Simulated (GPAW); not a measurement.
## Near-edge structure at the Ti L₃ edge of TiSe (P6_3/mmc)

Aim: the near-edge shape at the Ti L₃ edge of TiSe (P6_3/mmc), and what the core hole does to it.

Main program and level: GPAW 26.7.0; X-ray absorption from dipole matrix elements to empty bands, plane-wave PAW LDA.

**1. Starting point**

The structure is hexagonal, space group P6_3/mmc (No. 194). Conventional cell: a = 3.559 Å, b = 3.559 Å, c = 6.220 Å, α = 90.00°, β = 90.00°, γ = 120.00°. Nearest to Se lie 6 Ti at 2.58 Å. Ti has 6 Se at 2.58 Å nearest. Farther neighbours and most contacts between anions are not listed.

Coordinates:

```cif
data_structure
_symmetry_space_group_name_H-M 'P 1'
_symmetry_Int_Tables_number 1
_cell_length_a 3.5590
_cell_length_b 3.5590
_cell_length_c 6.2200
_cell_angle_alpha 90.000
_cell_angle_beta 90.000
_cell_angle_gamma 120.000
_cell_volume 68.23
loop_
_atom_site_label
_atom_site_type_symbol
_atom_site_fract_x
_atom_site_fract_y
_atom_site_fract_z
_atom_site_occupancy
Se1 Se 0.66667 0.33333 0.75000 1
Se2 Se 0.33333 0.66667 0.25000 1
Ti3 Ti 0.00000 0.00000 0.50000 1
Ti4 Ti 0.00000 0.00000 0.00000 1
```

**2. The field without a hole**

A plain self-consistent run shows whether there is a gap, which decides the set-up of the core-hole run.

Contents of scf.py:

```python
import numpy as np
from ase import Atoms
from ase.parallel import parprint, paropen
from gpaw import GPAW, PW, FermiDirac, Mixer, MixerDif, setup_paths
from gpaw.test import gen
setup_paths.insert(0, '.')
gen('Ti', name='nch2p', xcname='LDA', corehole=(2, 1, 0), write_xml=True)
from gpaw.mpi import world
world.barrier()

atoms = Atoms('Se2Ti2',
    cell=[[3.559, 0, 0],
     [-1.7795, 3.08218441, 0],
     [0, 0, 6.22]],
    scaled_positions=[[0.66666667, 0.33333333, 0.75],
     [0.33333333, 0.66666667, 0.25],
     [0, 0, 0.5],
     [0, 0, 0]],
    pbc=True)
atoms.calc = calc = GPAW(legacy_gpaw=True, mode=PW(430, force_complex_dtype=True), xc='LDA', setups={2: 'nch2p'},
    kpts={'size': (8, 8, 4), 'gamma': True}, occupations=FermiDirac(0.05),
    charge=0, mixer=Mixer(0.1, 5, 50), maxiter=150,
    convergence={'density': 0.0001, 'eigenstates': 1e-6}, txt='scf.txt')
energy = atoms.get_potential_energy() + calc.get_reference_energy()
ef = calc.get_fermi_level()
out = dict(energy=energy, fermi=ef, forces=atoms.get_forces().tolist())
parprint(f'all-electron energy {energy:.4f} eV, Fermi level {ef:.4f} eV')
ev = np.array([[calc.get_eigenvalues(k, s) for k in range(len(calc.get_ibz_k_points()))] for s in range(calc.get_number_of_spins())])
out['homo'], out['lumo'], out['counts'] = ev[ev < ef].max(), ev[ev > ef].min(), sorted(set((ev < ef).sum((0, 2)).tolist()))
out['filled'] = (ev[:, 0] < ef).sum(1).tolist()
import json
with paropen('out.json', 'w') as f:
    json.dump(out, f)
```

Command:

```console
$ OMP_NUM_THREADS=1 mpirun -n 4 gpaw python scf.py
```

Numbers of over 12 decimals in the logs are rounded to 6 here.

Output:

```text
Input parameters:
  convergence: {density: 0.0001,
                eigenstates: 1e-06}
  kpts: {gamma: True,
         size: (8, 8, 4)}
  maxiter: 150
  mixer: {backend: pulay,
          beta: 0.1,
          method: separate,
          nmaxold: 5,
          weight: 50}
  mode: {ecut: 430.0,
         force_complex_dtype: True,
         name: pw}
  occupations: {fixmagmom: False,
                name: fermi-dirac,
                width: 0.05}
  setups: {2: nch2p}

Initialize ...

[... PAW data sets ...]

Reference energy: -178382.245393  # eV

Spin-paired calculation

[... convergence settings ...]
Symmetries present (total): 8
  [... symmetry matrices ...]

256 k-points: 8 x 8 x 4 Monkhorst-Pack grid + [1/16,1/16,1/8]
50 k-points in the irreducible part of the Brillouin zone
       k-points in crystal coordinates                weights
   0:     0.00000000    0.00000000    0.00000000          1/256
   1:     0.00000000    0.00000000    0.25000000          2/256
   2:     0.00000000    0.00000000    0.50000000          1/256
   3:     0.12500000    0.00000000   -0.25000000          6/256
   4:     0.12500000    0.00000000    0.00000000          6/256
   5:     0.12500000    0.00000000    0.25000000          6/256
   6:     0.12500000    0.00000000    0.50000000          6/256
   7:     0.12500000    0.12500000    0.00000000          6/256
   8:     0.12500000    0.12500000    0.25000000          8/256
   9:     0.12500000    0.12500000    0.50000000          6/256
          ...
  49:     0.50000000    0.50000000    0.50000000          3/256

Wave functions: Plane wave expansion
  Cutoff energy: 430.000 eV
  Number of coefficients (min, max): 1353, 1410
  Pulay-stress correction: 0.000000 eV/Ang^3 (de/decut=0.000000)
  Using FFTW library
  Wavefunction extrapolation:
    Improved wavefunction reuse through dual PAW basis

Occupation numbers: Fermi-Dirac:
  width: 0.0500  # eV

Eigensolver
   Davidson(niter=2)

Densities:
  Coarse grid: 18*18*30 grid
  Fine grid: 36*36*60 grid
  Total Charge: 0.000000

Density mixing:
  Method: separate
  Backend: pulay
  Linear mixing parameter: 0.1
  old densities: 5
  Width of damping distribution: 1.1
  Damping of long wavelength oscillations: 50

[... Hamiltonian set-up ...]
Number of atoms: 4
Number of atomic orbitals: 34
Number of bands in calculation: 26
Number of valence electrons: 36
Bands to converge: occupied

... initialized

Initializing position-dependent things.

Density initialized from atomic densities
Creating initial wave functions:
  26 bands from LCAO basis set

            Se

       Ti
         Se

       Ti

Atomic positions and initial magnetic moments

Positions:
   0 Se     1.779500    1.027395    4.665000    ( 0.0000,  0.0000,  0.0000)
   1 Se    -0.000000    2.054790    1.555000    ( 0.0000,  0.0000,  0.0000)
   2 Ti     0.000000    0.000000    3.110000    ( 0.0000,  0.0000,  0.0000)
   3 Ti     0.000000    0.000000    0.000000    ( 0.0000,  0.0000,  0.0000)

Unit cell:
           periodic     x           y           z      points  spacing
  1. axis:    yes    3.559000    0.000000    0.000000    18     0.1712
  2. axis:    yes   -1.779500    3.082184    0.000000    18     0.1712
  3. axis:    yes    0.000000    0.000000    6.220000    30     0.2073

  Lengths:   3.559000   3.559000   6.220000
  Angles:   90.000000  90.000000 120.000000

Effective grid spacing dv^(1/3) = 0.1915

iter:   1   -27.882384
iter:   2   -27.965795   -0.82  -1.46
iter:   3   -27.938748   -2.34  -1.50
iter:   4   -27.948808   -1.81  -1.59
iter:   5   -27.934566c  -2.04  -2.19
iter:   6   -27.933996c  -2.96  -2.30
iter:   7   -27.926411c  -2.66  -2.30
iter:   8   -27.928485c  -3.61  -2.90
iter:   9   -27.927854c  -4.40  -3.05
iter:  10   -27.927946c  -4.83  -3.16
iter:  11   -27.927911c  -5.29  -3.20
iter:  12   -27.928079c  -5.32  -3.66
iter:  13   -27.928168c  -5.77  -3.96
iter:  14   -27.928147c  -7.03c -4.03c

Converged after 14 iterations.

Dipole moment: (0.000000, -0.000000, 0.000000) |e|*Ang

Energy contributions relative to reference atoms: (reference = -178382.245393)

Kinetic:        +36.015722
Potential:      -31.557515
External:        +0.000000
XC:             -32.105820
Entropy (-ST):   -0.026945
Local:           -0.267062
SIC:             +0.000000
--------------------------
Free energy:    -27.941620
Extrapolated:   -27.928147

Showing only first 2 kpts
 Kpt  Band  Eigenvalues  Occupancy
  0    16      8.36224    2.00000
  0    17      9.53035    1.99983
  0    18      9.56251    1.99968
  0    19      9.56605    1.99965

  1    16      9.05130    2.00000
  1    17      9.68543    1.99622
  1    18      9.72214    1.99213
  1    19     10.26034    0.01065

Fermi level: 9.99884

No gap
No difference between direct/indirect transitions

Forces in eV/Ang:
  0 Se    0.00000   -0.01149    0.00071
  1 Se    0.00000    0.01149   -0.00071
  2 Ti    0.00000   -0.00000    0.00000
  3 Ti    0.00000    0.00000    0.00000
Scalar-relativistic atomic LDA calculation for Ti (Titanium, Z=22)
Core hole in 2p state (2p occupation: 6.0)
600 radial gridpoints.
|------------------------------------------------|
|------------------------------------------------|
[... the atom generator's iteration count ...]

Energy contributions:
-------------------------
Kinetic:     +858.169401
XC:           -40.035523
Potential:  -1669.760805
-------------------------
Total:       -851.626927

state      eigenvalue         ekin         rmax
-----------------------------------------------
1s^2.0 :  -178.412898   235.142209        0.046
2s^2.0 :   -19.674824    40.676506        0.270
2p^6.0 :   -16.315972    39.591103        0.219
3s^2.0 :    -2.287902     8.427789        0.869
3p^6.0 :    -1.425558     7.161594        0.900
3d^2.0 :    -0.164024     3.704740        0.977
4s^2.0 :    -0.168799     0.875365        2.882
4p^0.0 :    -0.056429     0.465286        3.811
-----------------------------------------------
(units: Bohr and Hartree)

Generating PAW setup
Kinetic energy of the core from tauc = 793.509929
Cutoffs:
rc(s)=2.400
rc(p)=2.000
rc(d)=2.000
rc(vbar)=1.800
rc(comp)=2.300
rc(nct)=2.400

Kinetic energy of the core states: 789.184048
Charge: 0.0
Core electrons: 10.0
Valence electrons: 12.0
Pseudo-core charge: 0.000001
Shape function alpha=1.890
Pseudo-electron charge 6.382666
state    eigenvalue         norm
--------------------------------
3s(2) :    -2.287902     0.302066
4s(2) :    -0.168799     0.990650
3p(6) :    -1.425558     0.436626
4p(0) :    -0.056429     0.981035
3d(2) :    -0.164024     0.588737
*d    :     0.835976
--------------------------------

Diagonalizing with gridspacing h=0.050

state   all-electron     PAW
-------------------------------
3s:      -2.287902    -2.288205
3p:      -1.425558    -1.426242
3d:      -0.164024    -0.164519
*f:                    0.065395
-------------------------------
all-electron energy -178410.1735 eV, Fermi level 9.9988 eV
```

Wall time 11 s (4 MPI ranks of Intel Xeon Platinum 8488C (Sapphire Rapids), shared host); peak memory 0.19 GiB; 41 s of CPU time.

The mesh shows no gap, so the system is treated as a metal and the core electron is put at the Fermi level (neutral cell).

**3. Spectrum without a core hole, Ti atom 3**

Without a hole the spectrum is the empty density of states of the right symmetry on the absorber, weighted by matrix elements. It needs only the small cell and serves as the baseline. The data set with a hole of occupation 0 only carries the core orbital.

The absorber has 6 Se at 2.58 Å (octahedral, site symmetry -3m).

Contents of xas.py:

```python
import numpy as np
from ase import Atoms
from ase.parallel import parprint, paropen
from gpaw import GPAW, PW, FermiDirac, Mixer, MixerDif, setup_paths
from gpaw.test import gen
setup_paths.insert(0, '.')
gen('Ti', name='nch2p', xcname='LDA', corehole=(2, 1, 0), write_xml=True)
from gpaw.mpi import world
world.barrier()

atoms = Atoms('Se2Ti2',
    cell=[[3.559, 0, 0],
     [-1.7795, 3.08218441, 0],
     [0, 0, 6.22]],
    scaled_positions=[[0.66666667, 0.33333333, 0.75],
     [0.33333333, 0.66666667, 0.25],
     [0, 0, 0.5],
     [0, 0, 0]],
    pbc=True)
atoms.calc = calc = GPAW(legacy_gpaw=True, mode=PW(430, force_complex_dtype=True), xc='LDA', setups={2: 'nch2p'},
    kpts={'size': (11, 11, 6), 'gamma': True}, occupations=FermiDirac(0.1),
    charge=0, mixer=Mixer(0.1, 5, 50), maxiter=150,
    convergence={'density': 0.0001, 'eigenstates': 1e-6}, txt='scf.txt')
energy = atoms.get_potential_energy() + calc.get_reference_energy()
ef = calc.get_fermi_level()
out = dict(energy=energy, fermi=ef, forces=atoms.get_forces().tolist())
parprint(f'all-electron energy {energy:.4f} eV, Fermi level {ef:.4f} eV')
ev = np.array([[calc.get_eigenvalues(k, s) for k in range(len(calc.get_ibz_k_points()))] for s in range(calc.get_number_of_spins())])
out['homo'], out['lumo'], out['counts'] = ev[ev < ef].max(), ev[ev > ef].min(), sorted(set((ev < ef).sum((0, 2)).tolist()))
out['filled'] = (ev[:, 0] < ef).sum(1).tolist()

from ase.units import Ha
from gpaw.xas import dipole_matrix_elements
nb = int(calc.get_number_of_electrons() / 2) + 54
top, nb = nb, nb + 8 + nb // 12
nscf = calc.fixed_density(kpts={'size': (9, 9, 5), 'gamma': True}, nbands=nb,
    convergence={'bands': top, 'eigenstates': 5e-3}, maxiter=60, txt='nscf.txt')
cell = atoms.cell.array
ops = [cell.T @ U.T @ np.linalg.inv(cell.T) for U in nscf.wfs.kd.symmetry.op_scc]
E = np.arange(-25, 34, 0.1)
fwhm = np.interp(E, [4, 25], [0.9, 3.5])
Y, X, zero, highest = 0, 0, 1e9, 1e9
for spin in range(nscf.get_number_of_spins()):
    wfs = nscf.wfs
    mine = wfs.bd.get_slice()  # this rank's bands
    A = dipole_matrix_elements(wfs.setups[2])
    eps = np.zeros((wfs.kd.nibzkpts, nb))
    d = np.zeros((3, A.shape[1], wfs.kd.nibzkpts, nb), complex)
    for kpt in wfs.kpt_u:
        if kpt.s == spin and 2 in kpt.P_ani:
            eps[kpt.k, mine] = kpt.eps_n * Ha
            d[:, :, kpt.k, mine] = (kpt.weight * wfs.nspins / 2) ** 0.5 * np.inner(A, kpt.P_ani[2])
    world.sum(eps)
    world.sum(d)
    T = np.einsum('amkn,bmkn->abkn', d, d.conj()).real
    T = sum(np.einsum('ai,ijkn,bj->abkn', R, T, R) for R in ops) / len(ops)
    empty = eps > ef
    zero, highest = min(zero, eps[empty].min()), min(highest, eps[:, top - 1].min())
    lines = [(eps, T, empty)] if spin == 0 else lines + [(eps, T, empty)]
for eps, T, empty in lines:
    f = np.einsum('aakn->akn', T).reshape(3, -1)
    x = eps.ravel() - zero
    w = np.interp(x, E, fwhm) / 2.35482
    g = np.exp(-0.5 * ((E[:, None] - x) / w) ** 2) / (w * (2 * np.pi) ** 0.5)
    Y = Y + (f * empty.ravel()) @ g.T
    X = X + (f * ~empty.ravel()) @ g.T
out.update(E=E.round(2).tolist(), xas=Y.tolist(), xes=X.tolist(), zero=zero, valid=highest - zero, nk=len(eps), nb=nb)
for i in range(0, len(E), 10):
    parprint(f'{E[i]:7.2f}', *(f'{v:10.3e}' for v in Y[:, i]))
import json
with paropen('out.json', 'w') as f:
    json.dump(out, f)
```

Command:

```console
$ OMP_NUM_THREADS=1 mpirun -n 4 gpaw python xas.py
```

Output:

```text
Input parameters:
  convergence: {density: 0.0001,
                eigenstates: 1e-06}
  kpts: {gamma: True,
         size: (11, 11, 6)}
  maxiter: 150
  mixer: {backend: pulay,
          beta: 0.1,
          method: separate,
          nmaxold: 5,
          weight: 50}
  mode: {ecut: 430.0,
         force_complex_dtype: True,
         name: pw}
  occupations: {fixmagmom: False,
                name: fermi-dirac,
[...]
*d    :     0.835976
--------------------------------

Diagonalizing with gridspacing h=0.050

state   all-electron     PAW
-------------------------------
3s:      -2.287902    -2.288205
3p:      -1.425558    -1.426242
3d:      -0.164024    -0.164519
*f:                    0.065395
-------------------------------
all-electron energy -178410.1886 eV, Fermi level 10.0052 eV
[...]
32.00  2.747e-04  2.898e-04  2.680e-04
  33.00  2.833e-04  2.960e-04  2.749e-04
[key lines of the parts left out:]
Converged after 14 iterations.
Dipole moment: (0.000000, -0.000000, 0.000000) |e|*Ang
Free energy:    -28.007815
Fermi level: 10.00518
```

The job ended after 35 s (4 MPI ranks; peak memory 0.33 GiB; 2.3 min of CPU time).

The Ti L₃ spectrum, Ti atom 3, no core hole (energy from the lowest empty level; intensity scaled to a mean of 1 over the first 20 eV; polarised curves are means over the symmetry-equivalent atoms):

| E (eV) | isotropic | ε ⊥ c | ε ∥ c |
| --- | --- | --- | --- |
| -2.0 | 0.00 | 0.00 | 0.00 |
| -1.5 | 0.00 | 0.00 | 0.00 |
| -1.0 | 0.01 | 0.02 | 0.01 |
| -0.5 | 0.30 | 0.33 | 0.23 |
| 0.0 | 1.52 | 1.68 | 1.20 |
| 0.5 | 3.16 | 3.48 | 2.54 |
| 1.0 | 4.77 | 5.14 | 4.04 |
| 1.5 | 4.95 | 4.93 | 5.00 |
| 2.0 | 3.82 | 3.43 | 4.59 |
| 2.5 | 3.02 | 2.71 | 3.63 |
| 3.0 | 2.71 | 2.60 | 2.92 |
| 3.5 | 1.68 | 1.67 | 1.70 |
| 4.0 | 0.61 | 0.60 | 0.63 |
| 4.5 | 0.32 | 0.32 | 0.32 |
| 5.0 | 0.38 | 0.39 | 0.36 |
| 5.5 | 0.44 | 0.46 | 0.39 |
| 6.0 | 0.44 | 0.47 | 0.38 |
| 6.5 | 0.46 | 0.49 | 0.40 |
| 7.0 | 0.63 | 0.67 | 0.56 |
| 7.5 | 0.87 | 0.91 | 0.80 |
| 8.0 | 0.90 | 0.92 | 0.87 |
| 8.5 | 0.72 | 0.72 | 0.72 |
| 9.0 | 0.54 | 0.54 | 0.55 |
| 9.5 | 0.45 | 0.43 | 0.48 |
| 10.0 | 0.40 | 0.37 | 0.45 |
| 10.5 | 0.35 | 0.32 | 0.41 |
| 11.0 | 0.32 | 0.30 | 0.35 |
| 11.5 | 0.30 | 0.29 | 0.32 |
| 12.0 | 0.32 | 0.32 | 0.32 |
| 12.5 | 0.36 | 0.36 | 0.36 |
| 13.0 | 0.40 | 0.40 | 0.40 |
| 13.5 | 0.43 | 0.43 | 0.44 |
| 14.0 | 0.45 | 0.44 | 0.46 |
| 14.5 | 0.46 | 0.46 | 0.47 |
| 15.0 | 0.47 | 0.47 | 0.47 |
| 15.5 | 0.46 | 0.47 | 0.45 |
| 16.0 | 0.45 | 0.46 | 0.41 |
| 16.5 | 0.43 | 0.45 | 0.39 |
| 17.0 | 0.43 | 0.45 | 0.39 |
| 17.5 | 0.43 | 0.44 | 0.40 |
| 18.0 | 0.43 | 0.43 | 0.41 |
| 18.5 | 0.41 | 0.41 | 0.41 |
| 19.0 | 0.39 | 0.39 | 0.40 |
| 19.5 | 0.37 | 0.36 | 0.38 |
| 20.0 | 0.35 | 0.34 | 0.37 |
| 20.5 | 0.35 | 0.34 | 0.37 |
| 21.0 | 0.35 | 0.34 | 0.37 |
| 21.5 | 0.36 | 0.35 | 0.38 |
| 22.0 | 0.37 | 0.36 | 0.38 |
| 22.5 | 0.38 | 0.37 | 0.39 |
| 23.0 | 0.38 | 0.38 | 0.40 |
| 23.5 | 0.39 | 0.39 | 0.40 |
| 24.0 | 0.40 | 0.39 | 0.40 |
| 24.5 | 0.40 | 0.40 | 0.40 |
| 25.0 | 0.40 | 0.40 | 0.39 |
| 25.5 | 0.40 | 0.40 | 0.39 |
| 26.0 | 0.39 | 0.40 | 0.38 |
| 26.5 | 0.39 | 0.40 | 0.37 |
| 27.0 | 0.38 | 0.40 | 0.36 |
| 27.5 | 0.38 | 0.39 | 0.36 |
| 28.0 | 0.38 | 0.39 | 0.36 |
| 28.5 | 0.38 | 0.40 | 0.36 |
| 29.0 | 0.39 | 0.40 | 0.37 |
| 29.5 | 0.39 | 0.40 | 0.37 |
| 30.0 | 0.38 | 0.39 | 0.37 |
| 30.5 | 0.38 | 0.39 | 0.37 |
| 31.0 | 0.38 | 0.38 | 0.36 |
| 31.5 | 0.37 | 0.38 | 0.36 |
| 32.0 | 0.37 | 0.38 | 0.36 |

Main maxima below 30 eV (height): 1.3 eV (5.16), 7.8 eV (0.92) and 15.0 eV (0.47). At an L edge the dipole rule selects empty d (and weakly s) states on the absorber, and the strong line at the onset measures the empty part of its d band. 2p–3d multiplets, which reshape such L edges, aren't in a one-electron spectrum.

The same matrix elements for filled bands give the Ti L₃ emission of Ti atom 3 (ground-state approximation; energy from the lowest empty level, largest value 1):

| E (eV) | emission |
| --- | --- |
| -24.00 | 0.00 |
| -23.25 | 0.00 |
| -22.50 | 0.00 |
| -21.75 | 0.00 |
| -21.00 | 0.00 |
| -20.25 | 0.00 |
| -19.50 | 0.00 |
| -18.75 | 0.00 |
| -18.00 | 0.00 |
| -17.25 | 0.00 |
| -16.50 | 0.00 |
| -15.75 | 0.00 |
| -15.00 | 0.01 |
| -14.25 | 0.01 |
| -13.50 | 0.00 |
| -12.75 | 0.00 |
| -12.00 | 0.00 |
| -11.25 | 0.00 |
| -10.50 | 0.00 |
| -9.75 | 0.00 |
| -9.00 | 0.00 |
| -8.25 | 0.00 |
| -7.50 | 0.01 |
| -6.75 | 0.06 |
| -6.00 | 0.07 |
| -5.25 | 0.13 |
| -4.50 | 0.34 |
| -3.75 | 0.22 |
| -3.00 | 0.07 |
| -2.25 | 0.07 |
| -1.50 | 0.36 |
| -0.75 | 0.85 |
| 0.00 | 0.69 |
| 0.75 | 0.04 |
| 1.50 | 0.00 |
| 2.25 | 0.00 |
| 3.00 | 0.00 |

Emission maxima: -4.4 eV (0.35) and -0.4 eV (1.00).

**4. Supercell without a hole, the energy reference**

The photon energy needs a difference of total energies, so the cell and mesh of the coming hole run are first run without a hole.

Changes to scf.py since step 2:

```diff
@@ -10,13 +10,21 @@
 
-atoms = Atoms('Se2Ti2',
-    cell=[[3.559, 0, 0],
-     [-1.7795, 3.08218441, 0],
-     [0, 0, 6.22]],
-    scaled_positions=[[0.66666667, 0.33333333, 0.75],
-     [0.33333333, 0.66666667, 0.25],
+atoms = Atoms('Se6Ti6',
+    cell=[[5.3385, 3.08218441, 0],
+     [5.3385, -3.08218441, 0],
+     [0, 0, -6.22]],
+    scaled_positions=[[0.33333333, 0, 0.25],
+     [0.66666667, 0.33333333, 0.25],
+     [0, 0.66666667, 0.25],
+     [0.33333333, 0.66666667, 0.75],
+     [0.66666667, 0, 0.75],
+     [0, 0.33333333, 0.75],
      [0, 0, 0.5],
-     [0, 0, 0]],
+     [0.33333333, 0.33333333, 0.5],
+     [0.66666667, 0.66666667, 0.5],
+     [0, 0, 0],
+     [0.33333333, 0.33333333, 0],
+     [0.66666667, 0.66666667, 0]],
     pbc=True)
-atoms.calc = calc = GPAW(legacy_gpaw=True, mode=PW(430, force_complex_dtype=True), xc='LDA', setups={2: 'nch2p'},
-    kpts={'size': (8, 8, 4), 'gamma': True}, occupations=FermiDirac(0.05),
+atoms.calc = calc = GPAW(legacy_gpaw=True, mode=PW(430, force_complex_dtype=True), xc='LDA', setups={6: 'nch2p'},
+    kpts={'size': (4, 4, 4), 'gamma': True}, occupations=FermiDirac(0.1),
     charge=0, mixer=Mixer(0.1, 5, 50), maxiter=150,
```

Command:

```console
$ OMP_NUM_THREADS=1 mpirun -n 4 gpaw python scf.py
```

Output:

```text
Input parameters:
  convergence: {density: 0.0001,
                eigenstates: 1e-06}
  kpts: {gamma: True,
         size: (4, 4, 4)}
  maxiter: 150
  mixer: {backend: pulay,
          beta: 0.1,
          method: separate,
          nmaxold: 5,
          weight: 50}
  mode: {ecut: 430.0,
         force_complex_dtype: True,
         name: pw}
  occupations: {fixmagmom: False,
                name: fermi-dirac,
[...]
4s(2) :    -0.168799     0.990650
3p(6) :    -1.425558     0.436626
4p(0) :    -0.056429     0.981035
3d(2) :    -0.164024     0.588737
*d    :     0.835976
--------------------------------

Diagonalizing with gridspacing h=0.050

state   all-electron     PAW
-------------------------------
3s:      -2.287902    -2.288205
3p:      -1.425558    -1.426242
3d:      -0.164024    -0.164519
*f:                    0.065395
-------------------------------
all-electron energy -535230.3805 eV, Fermi level 10.0110 eV
[key lines of the parts left out:]
Converged after 19 iterations.
Dipole moment: (-0.000000, -0.000000, -0.000000) |e|*Ang
Free energy:    -83.838766
Fermi level: 10.01098
```

Wall time 41 s (4 MPI ranks); peak memory 0.29 GiB.

Reference energy: -535230.380 eV with the cores included.

(Continued in part 2 of 2.)

[Banner, clock and machine lines of the logs are left out without a mark of their own.]

[Logs are printed without paths, hosts, clocks, repeated set-up lines and the standing remarks that a program may print on its own settings, such as how far it seeks lower states.]

[Hosts, paths, dates, database ids (printed as entryN), source tags and the programs' standing remarks are cut or masked in the printed files.]

[Lists of maxima count a maximum above −3 eV only where it reaches 4 % of the highest in the window and stands out from its surroundings by 2 % of it (1.5 % where it reaches 55 %); shoulders and weaker maxima are passed over, and of the rest the first, up to two pre-edge ones and the few strongest are named.]
